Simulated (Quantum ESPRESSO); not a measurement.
# Carriers in Ga4AsP3 (ordered alloy, x = 0.75, cubic ordering, run in its primitive cell, cell built by hand), part 4 of 7

Wanted: the gap, valleys, effective masses and constant-relaxation-time transport of Ga4AsP3 (ordered alloy, x = 0.75, cubic ordering, run in its primitive cell, cell built by hand).

Quantum ESPRESSO 7.5; DFT PBEsol, scalar-relativistic, plane waves, GBRV ultrasoft pseudopotentials.

So far, gap on the ground-state mesh (eV): step 2 (a first look on a coarse mesh) 1.38; step 3 (relaxing cell and atoms, occupations fixed, SCF threshold …) 1.14. The relaxed cell has a = 5.485 Å (conventional setting).

The structure was built from a prototype and need not be the compound's stable phase.

**5. Bands over the whole zone**

A mesh of 10×10×10 points at fixed density shows where the extrema lie and feeds the interpolation.

Contents of nscf.in:

```
 &control
  verbosity = 'high'
    calculation='nscf',
    prefix='x',
    outdir='./tmp',
    pseudo_dir='./pseudo',
 /
 &system
  nbnd = 62
    ibrav=0,
    nat=8,
    ntyp=3,
    ecutwfc=45.0,
    ecutrho=270.0,
    occupations='fixed',
 /
 &electrons
  diago_full_acc = .true.
  diago_thr_init = 1.0d-9
    conv_thr=1.0d-12,
    mixing_beta=0.7,
    electron_maxstep=100,
 /
ATOMIC_SPECIES
 P      30.9738  P.upf
 As     74.9216  As.upf
 Ga     69.7230  Ga.upf
CELL_PARAMETERS angstrom
     5.484918072    0.000000000    0.000000000
     0.000000000    5.484918072    0.000000000
     0.000000000    0.000000000    5.484918072
ATOMIC_POSITIONS crystal
 P      0.000000000   0.000000000   0.500000000
 P      0.000000000   0.500000000   0.000000000
 P      0.500000000   0.000000000   0.000000000
 As     0.500000000   0.500000000   0.500000000
 Ga     0.245467377   0.245467377   0.754532623
 Ga     0.245467377   0.754532623   0.245467377
 Ga     0.754532623   0.245467377   0.245467377
 Ga     0.754532623   0.754532623   0.754532623
K_POINTS automatic
 10 10 10 0 0 0
```

Command:

```
$ OMP_NUM_THREADS=1 mpirun -n 4 pw.x -nk 4 -in nscf.in > nscf.out
```

Log:

```text
[banner, memory and clock lines left out]
Program PWSCF v.7.5

     Atomic positions and unit cell read from directory:
     ./tmp/x.save/

     Message from routine setup:
     using ibrav=0 with symmetry is DISCOURAGED, use correct ibrav instead

     G-vector sticks info

     bravais-lattice index     =            0
     lattice parameter (alat)  =      10.3650  a.u.
     unit-cell volume          =    1113.5431 (a.u.)^3
     number of atoms/cell      =            8
     number of atomic types    =            3
     number of electrons       =        96.00
     number of Kohn-Sham states=           62
     kinetic-energy cutoff     =      45.0000  Ry
     charge density cutoff     =     270.0000  Ry
     Exchange-correlation= SLA  PW   PSX  PSC
                           (   1   4  10   8   0   0   0)

     celldm(1)=  10.364993  celldm(2)=   0.000000  celldm(3)=   0.000000
     celldm(4)=   0.000000  celldm(5)=   0.000000  celldm(6)=   0.000000

     crystal axes: (cart. coord. in units of alat)
               a(1) = (   1.000000   0.000000   0.000000 )
               a(2) = (   0.000000   1.000000   0.000000 )
               a(3) = (   0.000000   0.000000   1.000000 )

     reciprocal axes: (cart. coord. in units 2 pi/alat)
               b(1) = (  1.000000  0.000000  0.000000 )
               b(2) = (  0.000000  1.000000  0.000000 )
               b(3) = (  0.000000  0.000000  1.000000 )

     PseudoPot. # 1 for P  read from file:
     ./pseudo/P.upf
     Pseudo is Ultrasoft + core correction, Zval =  5.0
     Using radial grid of  903 points,  6 beta functions with:
                l(1) =   0
                l(2) =   0
                l(3) =   1
                l(4) =   1
                l(5) =   2
                l(6) =   2
     Q(r) pseudized with  8 coefficients,  rinner =    1.300   1.300   1.300
                                                       1.300   1.300

     PseudoPot. # 2 for As read from file:
     ./pseudo/As.upf
     Pseudo is Ultrasoft + core correction, Zval =  5.0
     Using radial grid of  875 points,  6 beta functions with:
                l(1) =   0
                l(2) =   0
                l(3) =   1
                l(4) =   1
                l(5) =   2
                l(6) =   2
     Q(r) pseudized with  8 coefficients,  rinner =    1.300   1.300   1.300
                                                       1.300   1.300

     PseudoPot. # 3 for Ga read from file:
     ./pseudo/Ga.upf
     Pseudo is Ultrasoft + core correction, Zval = 19.0
     Using radial grid of  871 points,  6 beta functions with:
                l(1) =   0
                l(2) =   0
                l(3) =   1
                l(4) =   1
                l(5) =   2
                l(6) =   2
     Q(r) pseudized with  8 coefficients,  rinner =    1.250   1.250   1.250
                                                       1.250   1.250

     atomic species   valence    mass     pseudopotential
     P                 5.00    30.97380     P ( 1.00)
     As                5.00    74.92160     As( 1.00)
     Ga               19.00    69.72300     Ga( 1.00)

     24 Sym. Ops. (no inversion) found

   Cartesian axes

     site n.     atom                  positions (alat units)
         1        P      tau(   1) = (   0.0000000   0.0000000   0.5000000  )
         2        P      tau(   2) = (   0.0000000   0.5000000   0.0000000  )
         3        P      tau(   3) = (   0.5000000   0.0000000   0.0000000  )
         4        As     tau(   4) = (   0.5000000   0.5000000   0.5000000  )
         5        Ga     tau(   5) = (   0.2454674   0.2454674   0.7545326  )
         6        Ga     tau(   6) = (   0.2454674   0.7545326   0.2454674  )
         7        Ga     tau(   7) = (   0.7545326   0.2454674   0.2454674  )
         8        Ga     tau(   8) = (   0.7545326   0.7545326   0.7545326  )

   Crystallographic axes

     site n.     atom                  positions (cryst. coord.)
         1        P      tau(   1) = (  0.0000000  0.0000000  0.5000000  )
         2        P      tau(   2) = (  0.0000000  0.5000000  0.0000000  )
         3        P      tau(   3) = (  0.5000000  0.0000000  0.0000000  )
         4        As     tau(   4) = (  0.5000000  0.5000000  0.5000000  )
         5        Ga     tau(   5) = (  0.2454674  0.2454674  0.7545326  )
         6        Ga     tau(   6) = (  0.2454674  0.7545326  0.2454674  )
         7        Ga     tau(   7) = (  0.7545326  0.2454674  0.2454674  )
         8        Ga     tau(   8) = (  0.7545326  0.7545326  0.7545326  )

     number of k points=    56
                       cart. coord. in units 2pi/alat
        k(    1) = (   0.0000000   0.0000000   0.0000000), wk =   0.0020000
        k(    2) = (   0.0000000   0.0000000   0.1000000), wk =   0.0120000
        k(    3) = (   0.0000000   0.0000000   0.2000000), wk =   0.0120000
        k(    4) = (   0.0000000   0.0000000   0.3000000), wk =   0.0120000
        k(    5) = (   0.0000000   0.0000000   0.4000000), wk =   0.0120000
        k(    6) = (   0.0000000   0.0000000  -0.5000000), wk =   0.0060000
        [...]

                       cryst. coord.
        k(    1) = (   0.0000000   0.0000000   0.0000000), wk =   0.0020000
        k(    2) = (   0.0000000   0.0000000   0.1000000), wk =   0.0120000
        k(    3) = (   0.0000000   0.0000000   0.2000000), wk =   0.0120000
        k(    4) = (   0.0000000   0.0000000   0.3000000), wk =   0.0120000
        k(    5) = (   0.0000000   0.0000000   0.4000000), wk =   0.0120000
        k(    6) = (   0.0000000   0.0000000  -0.5000000), wk =   0.0060000
        [...]

     Dense  grid:    83599 G-vectors     FFT dimensions: (  60,  60,  60)

     Smooth grid:    45385 G-vectors     FFT dimensions: (  45,  45,  45)

     Dynamical RAM for                 wfc:       5.37 MB

     Dynamical RAM for     wfc (w. buffer):       5.37 MB

     Dynamical RAM for           str. fact:       3.83 MB

     Dynamical RAM for           local pot:       0.00 MB

     Dynamical RAM for          nlocal pot:      12.47 MB

     Dynamical RAM for                qrad:       3.96 MB

     Dynamical RAM for          rho,v,vnew:       8.77 MB

     Dynamical RAM for           G-vectors:       5.13 MB

     Dynamical RAM for          h,s,v(r/c):       0.70 MB

     Dynamical RAM for          <psi|beta>:       0.14 MB

     Dynamical RAM for                 psi:      10.74 MB

     Dynamical RAM for                hpsi:      10.74 MB

     Dynamical RAM for                spsi:      10.74 MB

     Dynamical RAM for      wfcinit/wfcrot:      10.83 MB

     Dynamical RAM for           addusdens:      61.55 MB

     The potential is recalculated from file :
     ./tmp/x.save/charge-density

     Starting wfcs are   64 randomized atomic wfcs

     Band Structure Calculation
     Davidson diagonalization with overlap

     Computing kpt #:     1  of    14 on this pool

     Computing kpt #:     2  of    14 on this pool

     Computing kpt #:     3  of    14 on this pool

     Computing kpt #:     4  of    14 on this pool

     Computing kpt #:     5  of    14 on this pool

     Computing kpt #:     6  of    14 on this pool

     Computing kpt #:     7  of    14 on this pool

     Computing kpt #:     8  of    14 on this pool

     Computing kpt #:     9  of    14 on this pool

     Computing kpt #:    10  of    14 on this pool

     Computing kpt #:    11  of    14 on this pool

     Computing kpt #:    12  of    14 on this pool

     Computing kpt #:    13  of    14 on this pool

     Computing kpt #:    14  of    14 on this pool

     ethr =  1.00E-09,  avg # of iterations = 56.2

     End of band structure calculation

          k = 0.0000 0.0000 0.0000 (  5695 PWs)   bands (ev):

   -86.3183 -86.3181 -86.3181 -86.3181 -86.3087 -86.3087 -86.3085 -86.3085
   -86.3085 -86.3084 -86.3084 -86.3084  -7.0787  -7.0685  -7.0685  -6.9497
    -6.9497  -6.9497  -6.8885  -6.8885  -6.8885  -6.8855  -6.8855  -6.8855
    -6.8838  -6.8838  -6.8838  -6.8512  -6.8512  -6.8308  -6.8308  -6.8308
    -5.0225  -2.2749  -2.0005  -2.0005   0.7684   0.7684   0.7684   4.8322
     4.8322   4.8322   4.9423   4.9423   4.9423   7.6458   7.6458   7.6458
     8.7886   9.1410   9.2194   9.2194   9.2900   9.2900   9.2900  11.4402
    11.4402  11.4402  15.9300  17.3659  17.3659  17.9022

          k = 0.0000 0.0000 0.1000 (  5650 PWs)   bands (ev):

   -86.3181 -86.3180 -86.3179 -86.3179 -86.3085 -86.3085 -86.3084 -86.3084
   -86.3083 -86.3082 -86.3082 -86.3082  -7.0767  -7.0670  -7.0665  -6.9539
    -6.9482  -6.9482  -6.8903  -6.8898  -6.8898  -6.8864  -6.8864  -6.8859
    -6.8851  -6.8821  -6.8821  -6.8518  -6.8507  -6.8316  -6.8316  -6.8312
    -4.9791  -2.3482  -2.0835  -1.9926   0.7861   0.7861   0.9812   4.7508
     4.7646   4.7646   4.8436   4.9483   4.9483   7.2036   7.5141   7.5141
     8.9211   9.2211   9.4139   9.4848   9.4965   9.4965   9.5682  11.3064
    11.6209  11.6209  16.1626  16.8748  17.3815  17.3839

          k = 0.0000 0.0000 0.2000 (  5670 PWs)   bands (ev):

   -86.3182 -86.3181 -86.3181 -86.3179 -86.3085 -86.3085 -86.3085 -86.3084
   -86.3084 -86.3083 -86.3083 -86.3083  -7.0714  -7.0632  -7.0605  -6.9656
[...]
12.0984  12.0984  15.9614  16.4426  16.4426  16.5898

          k = 0.0000 0.0000 0.3000 (  5654 PWs)   bands (ev):

[...]
9.1493  10.0949  10.3960  10.6767  10.7199  10.8493  10.8493  11.1053
    12.7606  12.7606  15.1406  15.3693  15.3693  15.4117

     [... levels at further points cut ...]
          k =-0.5000-0.5000-0.5000 (  5616 PWs)   bands (ev):

   -86.3180 -86.3178 -86.3178 -86.3178 -86.3084 -86.3084 -86.3084 -86.3082
   -86.3082 -86.3082 -86.3081 -86.3081  -7.0429  -7.0344  -7.0344  -7.0344
    -6.9273  -6.9273  -6.9263  -6.9263  -6.9263  -6.9228  -6.9228  -6.9228
    -6.8458  -6.8458  -6.8458  -6.8441  -6.8441  -6.8441  -6.8427  -6.8427
    -3.2050  -2.8969  -2.8969  -2.8969   0.7074   0.9509   0.9509   0.9509
     6.2691   6.2691   6.3911   6.3911   6.3911   6.7239   6.7239   6.7239
     9.0413   9.0722   9.0722   9.0722  12.0994  12.0994  12.0994  12.2637
    12.2637  12.2637  12.5025  12.5025  15.2646  15.7201

     highest occupied, lowest unoccupied level (ev):     7.6458    8.7886

     XML data file, pseudopotentials, collected wavefunctions
```

Elapsed: 2.3 min, on 4 MPI ranks of Arm Neoverse V1, shared host; peak memory 0.13 GiB; 9.3 min of CPU time.

This step gave:

```yaml
gap_on_the_band_mesh: 1.143 eV
```

(Part 4 of 7 ends here.)

[Launcher and loader lines and one remark on files are left out of these logs.]

[Logs are printed without paths, hosts, clocks, repeated set-up lines and the standing remarks that a program may print on its own settings, such as how far it seeks lower states.]

[Hosts, paths, dates, database ids (printed as entryN), source tags and the programs' standing remarks are cut or masked in the printed files.]
